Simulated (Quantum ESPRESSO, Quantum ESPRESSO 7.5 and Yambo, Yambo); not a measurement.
**Te2W (2H monolayer): Bethe-Salpeter spectra with Yambo**

Wanted: excitons and ε₂ of Te2W (2H monolayer), with cost.

Method: PBE and many-body steps on it, plane waves, in Quantum ESPRESSO 7.5 and Yambo 5.3.0.

### Step 1. The structure

The cell holds 3 atoms: 1 W and 2 Te. Its edges and angles: a = 3.563 Å, b = 3.563 Å, c = 17.000 Å, α = 90.0°, β = 90.0°, γ = 120.0°. Vacuum lies along c.

The structure was relaxed with PBE. The runs that relaxed it are not among those shown. Spin-orbit coupling is left out unless a step names it.

### Step 2. Empty states on the mesh, 6×6×1 mesh, 118 bands

This step: Quantum ESPRESSO 7.5; DFT, PBE, plane waves, norm-conserving pseudopotentials.

The sums over transitions need many empty states on a uniform mesh; this step solves for them.

File pw.in:

```
&control
  calculation = 'nscf'
  prefix = 'x'
  outdir = 'o'
  pseudo_dir = 'pseudo'
/
&system
  ibrav = 0
  nat = 3
  ntyp = 2
  ecutwfc = 88.0
  nbnd = 118
  force_symmorphic = .true.
/
&electrons
  conv_thr = 1e-9
  electron_maxstep = 80
  diago_full_acc = .true.
  diago_thr_init = 5e-6
/
ATOMIC_SPECIES
  W 183.84 W.upf
  Te 127.6 Te.upf
CELL_PARAMETERS angstrom
  3.5629573132 0.0000000002 0.0000000000
  -1.7814786568 3.0856115457 0.0000000000
  0.0000000000 0.0000000000 17.0000000000
ATOMIC_POSITIONS crystal
  W 0.3333333333 0.6666666667 0.5000000000
  Te 0.6666666667 0.3333333333 0.6068406642
  Te 0.6666666667 0.3333333333 0.3931593358
K_POINTS automatic
  6 6 1 0 0 0
```

Launch:

```bash
> OMP_NUM_THREADS=1 mpirun -n 4 pw.x -nk 4 -in pw.in > pw.out
```

What it wrote:

```text
Program PWSCF v.7.5 starts

     This program is part of the open-source Quantum ESPRESSO suite
     for quantum simulation of materials; please cite
         "P. Giannozzi et al., J. Phys.:Condens. Matter 21 395502 (2009);
         "P. Giannozzi et al., J. Phys.:Condens. Matter 29 465901 (2017);
         "P. Giannozzi et al., J. Chem. Phys. 152 154105 (2020);
     in publications or presentations arising from this work. More details at

     Atomic positions and unit cell read from directory:
     o/x.save/

     Message from routine setup:
[...]
22.8979  22.9886  23.3500  23.4486  24.0161  24.5018  24.7983  25.0309
     [... 3 further rows ...]
    32.3893  32.6464  32.6855  32.7459  33.2133  33.2907  33.8142  34.0218
    34.3047  34.3786  34.6978  34.9526  35.3152  35.3770

          k = 0.0000-0.5774 0.0000 ( 17584 PWs)   bands (ev):

     [... further k-points ...]

     highest occupied, lowest unoccupied level (ev):     2.9054    3.9582

     XML data file, pseudopotentials, collected wavefunctions

=------------------------------------------------------------------------------=
   JOB DONE.
=------------------------------------------------------------------------------=
```

It took 51 s on 4 MPI ranks of Arm Neoverse V2, shared host; peak memory 1.2 GiB; 3.4 min of CPU time.

This step gave:

- gap: 1.053 eV
- k of the valence top: 0.3333, 0.3333, 0
- k of the conduction bottom: 0.3333, 0.3333, 0
- least direct gap: 1.053 eV
- k points computed: 7
- lowest point of the top converged band, above the valence top: 31.82 eV

On this mesh the gap is 1.053 eV.

The density comes from a self-consistent run that is not shown.

### Step 3. Conversion and set-up

This step: Yambo 5.3.0; conversion and set-up on PBE, plane waves, norm-conserving pseudopotentials.

The states are converted to the many-body program's format and the q mesh is built.

Launch:

```bash
> (cd o/x.save; p2y > p2y.log; mv SAVE ../..); yambo > setup.log
```

What it wrote:

```text
 Yambo, version 5.3.0

 [02] CORE Variables Setup
 =========================

  [02.01] Unit cells
  ==================

  Cell kind             :  HCP
  Atoms in the cell     :  W  Te
  number of W  atoms    :  1
  number of Te atoms    :  2

  List of atomic masses
  Mass of W     :  183.8400
  Mass of Te    :  127.6000

  List of atomic coordinates    : [cc]
  W1       : -0.58861E-09   3.8873       16.063      order 1
  Te1       :   3.36651   1.94365  19.49497  order 2
  Te2       :   3.36651   1.94365  12.63038  order 3

[...]
BZ  Q-points                                      :   36

 K/Q-points units:
 rlu = crystal or reduced units; cc = cartesian coordinates; iku = interal k-units

 Q [1]          [rlu]:  0.000000  0.000000  0.000000
 Q [2]          [rlu]:  0.95346E-17  0.16667       0.0000
 Q [3]          [rlu]:  0.19069E-16  0.33333       0.0000
 Q [4]          [rlu]: -0.28604E-16 -0.50000       0.0000
 Q [5]          [rlu]:  0.166667  0.166667  0.000000
 Q [6]          [rlu]:  0.166667  0.333333  0.000000
 Q [7]          [rlu]:  0.333333  0.333333  0.000000

  [03.01] X indexes
  =================

   [03.01.01] Sigma indexes
   ========================

 [06] Game Over & Game summary
```

Hardware: 1 MPI rank.

### Step 4. Screening and self-energy, 6×6×1 mesh, 118 bands, screening to 108.8 eV

G0W0 replaces the xc potential by the self-energy, built once from these orbitals. Only a window of levels is corrected, while the sums run over the empty bands that the input names.

This step: G0W0 on PBE, plane waves, norm-conserving pseudopotentials.

File gw1.in:

```
HF_and_locXC
gw0
dyson
ppa
em1d
rim_cut
rim_w
RandQpts= 3000000
RandGvec= 100 RL
CUTGeo= "slab z"
RandGvecW= 9 RL
EXXRLvcs= 88 Ry
VXCRLvcs= 352 Ry
Chimod= "HARTREE"
% BndsRnXp
 1 | 118 |
%
NGsBlkXp= 8 Ry
% LongDrXp
 1 | 1 | 0 |
%
% GbndRnge
 1 | 118 |
%
DysSolver= "n"
ExtendOut
PPAPntXp= 27.21138 eV
% QPkrange
 7 | 7 | 30 | 33 |
 1 | 1 | 30 | 33 |
%
```

Launch:

```bash
> OMP_NUM_THREADS=2 mpirun -n 2 yambo -F gw1.in -J gw1 -C gw1 > gw1.log
```

What it wrote:

```text
 Yambo, version 5.3.0

 [02] CORE Variables Setup
 =========================

  [... cell, symmetries and grids as in the set-up ...]

  [02.05] Energies & Occupations
  ==============================

  [X] === General ===
  [X] Electronic Temperature                        :  0.000000  0.000000 [eV K]
  [X] Bosonic    Temperature                        :  0.000000  0.000000 [eV K]
  [X] Finite Temperature mode                       : no
  [X] El. density                                   :  0.33173E+24 [cm-3]
[...]
QP @ state[ 1 ] b range                          :   30   33
  QP @ state[ 2 ] K range                          :   7   7
  QP @ state[ 2 ] b range                          :   30   33
  GF energies kind                                 : Perdew, Burke & Ernzerhof(X)+Perdew, Burke & Ernzerhof(C)
  GF WF`s kind                                     : Perdew, Burke & Ernzerhof(X)+Perdew, Burke & Ernzerhof(C)
  Xs energies kind                                 : Perdew, Burke & Ernzerhof(X)+Perdew, Burke & Ernzerhof(C)
  Xs WF`s kind                                     : Perdew, Burke & Ernzerhof(X)+Perdew, Burke & Ernzerhof(C)

 [14] Game Over & Game summary
```

This step gave:

```
G0W0 gap on the points computed              : 1.762 eV
starting gap on the mesh                     : 1.053 eV
k of the valence top                         : 0.3333, 0.3333, 0
k of the conduction bottom                   : 0.3333, 0.3333, 0
least direct G0W0 gap on the computed points : 1.762 eV
```

The gap on the mesh goes from 1.05 eV to 1.76 eV, a correction of +0.71 eV.

The gap opens by 0.709 eV; the next steps shift the empty bands rigidly by 0.709 eV.

### Step 5. Empty states on the mesh, 6×6×1 mesh, 53 bands

This step: Quantum ESPRESSO 7.5; DFT, PBE, plane waves, norm-conserving pseudopotentials.

pw.in, as its differences from that of step 2:

```diff
@@ -11,3 +11,3 @@
   ecutwfc = 88.0
-  nbnd = 118
+  nbnd = 53
   force_symmorphic = .true.
```

Launch:

```bash
> OMP_NUM_THREADS=1 mpirun -n 4 pw.x -nk 4 -in pw.in > pw.out
```

What it wrote:

```text
[banner, memory and clock lines left out]
Program PWSCF v.7.5 starts

     Atomic positions and unit cell read from directory:
     o/x.save/

     Message from routine setup:
     using ibrav=0 with symmetry is DISCOURAGED, use correct ibrav instead

     G-vector sticks info

     bravais-lattice index     =            0
     lattice parameter (alat)  =       6.7330  a.u.
     unit-cell volume          =    1261.2390 (a.u.)^3
     number of atoms/cell      =            3
     number of atomic types    =            2
     number of electrons       =        62.00
[...]
14.9170  15.5438  15.5697  16.0110  17.1851

          k =-0.0000 0.3849 0.0000 ( 17580 PWs)   bands (ev):

  -156.3903-156.3903-106.4368-106.4368-106.4368-106.4368-106.3753-106.3752
[...]
4.7691   5.6873   6.6905   7.5441   8.4053   8.7789   9.4482   9.7079
    10.7821  11.2354  12.3476  12.5185  12.6923  13.5640  14.3013  14.5872
    14.8725  15.7507  16.1859  16.2149  16.3047

          k = 0.0000-0.5774 0.0000 ( 17584 PWs)   bands (ev):

     [... further k-points ...]

     highest occupied, lowest unoccupied level (ev):     2.9054    3.9582

     XML data file, pseudopotentials, collected wavefunctions
```

The job ended after 12 s (4 MPI ranks; peak memory 0.82 GiB).

This step gave:

* gap: 1.053 eV
* k of the valence top: 0.3333, 0.3333, 0
* k of the conduction bottom: 0.3333, 0.3333, 0
* least direct gap: 1.053 eV
* k points computed: 7
* lowest point of the top converged band, above the valence top: 12.28 eV

On this mesh the gap is 1.053 eV.

### Step 6. Conversion and set-up

This step: Yambo 5.3.0; conversion and set-up on PBE, plane waves, norm-conserving pseudopotentials.

Launch:

```bash
> (cd o/x.save; p2y > p2y.log; mv SAVE ../..); yambo > setup.log
```

What it wrote:

```text
 Yambo, version 5.3.0

 [02] CORE Variables Setup
 =========================

  [02.01] Unit cells
  ==================

  Cell kind             :  HCP
  Atoms in the cell     :  W  Te
  number of W  atoms    :  1
  number of Te atoms    :  2

  List of atomic masses
  Mass of W     :  183.8400
  Mass of Te    :  127.6000

  List of atomic coordinates    : [cc]
  W1       : -0.58861E-09   3.8873       16.063      order 1
  Te1       :   3.36651   1.94365  19.49497  order 2
  Te2       :   3.36651   1.94365  12.63038  order 3

[...]
BZ  Q-points                                      :   36

 K/Q-points units:
 rlu = crystal or reduced units; cc = cartesian coordinates; iku = interal k-units

 Q [1]          [rlu]:  0.000000  0.000000  0.000000
 Q [2]          [rlu]:  0.95346E-17  0.16667       0.0000
 Q [3]          [rlu]:  0.19069E-16  0.33333       0.0000
 Q [4]          [rlu]: -0.28604E-16 -0.50000       0.0000
 Q [5]          [rlu]:  0.166667  0.166667  0.000000
 Q [6]          [rlu]:  0.166667  0.333333  0.000000
 Q [7]          [rlu]:  0.333333  0.333333  0.000000

  [03.01] X indexes
  =================

   [03.01.01] Sigma indexes
   ========================

 [06] Game Over & Game summary
```

(Continued in part 2 of 5.)

[Paths, hosts, dates, memory and timing lines, banners, echoed tables and standing remarks are left out of the program output.]

[Logs are printed without paths, hosts, clocks, repeated set-up lines and the standing remarks that a program may print on its own settings, such as how far it seeks lower states.]

[Runs of the session that timed out or met a known fault of the program may be left out.]

[Hosts, paths, dates, database ids (printed as entryN), source tags and the programs' standing remarks are cut or masked in the printed files.]
